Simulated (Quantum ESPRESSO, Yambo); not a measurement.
Planning a run of Yambo 5.3.0 on GeH (chair-type functionalised monolayer). The input:

```
optics
bss
bse
em1s
dipoles
rim_cut
rim_w
RandQpts= 3000000
RandGvec= 100 RL
CUTGeo= "slab z"
RandGvecW= 9 RL
Chimod= "HARTREE"
BSKmod= "SEX"
BSEmod= "resonant"
BSSmod= "d"
BSENGexx= 20 Ry
BSENGBlk= 4 Ry
% BSEQptR
 1 | 1 |
%
% BSEBands
 43 | 48 |
%
% BEnRange
 0 | 4 | eV
%
% BDmRange
 0.05 | 0.05 | eV
%
BEnSteps= 81
% BLongDir
 1 | 0 | 0 |
%
% BndsRnXs
 37 | 104 |
%
NGsBlkXs= 4 Ry
% LongDrXs
 1 | 1 | 0 |
%
% KfnQP_E
 1.117 | 1.0 | 1.0 |
%
WRbsWF
FFTGvecs= 52 Ry
```

```sh
OMP_NUM_THREADS=2 mpirun -n 2 yambo -F bse3.in -J bse3 -C bse3 > bse3.log
```

The stored states that it reads are on a 9×9×1 mesh. The cell holds 4 atoms: 2 Ge and 2 H. Cell: a = 4.071 Å, b = 4.071 Å, c = 17.000 Å, α = 90.0°, β = 90.0°, γ = 120.0°. Vacuum lies along c.

**Question.** Estimate wall time and host memory on 2 MPI ranks of Arm Neoverse V2, shared host.

It took 3.1 min; on shared hardware allow 93 s to 6.2 min. Peak host memory was 1.3 GiB.

The kernel grows as the square of the matrix size, and full diagonalisation as its cube.

[Paths, hosts, dates, memory and timing lines, banners, echoed tables and standing remarks are left out of the program output.]

[Logs are printed without paths, hosts, clocks, repeated set-up lines and the standing remarks that a program may print on its own settings, such as how far it seeks lower states.]

[Runs of the session that timed out or met a known fault of the program may be left out.]

[Hosts, paths, dates, database ids (printed as entryN), source tags and the programs' standing remarks are cut or masked in the printed files.]

[This study's Quantum ESPRESSO runs used version 7.5.]
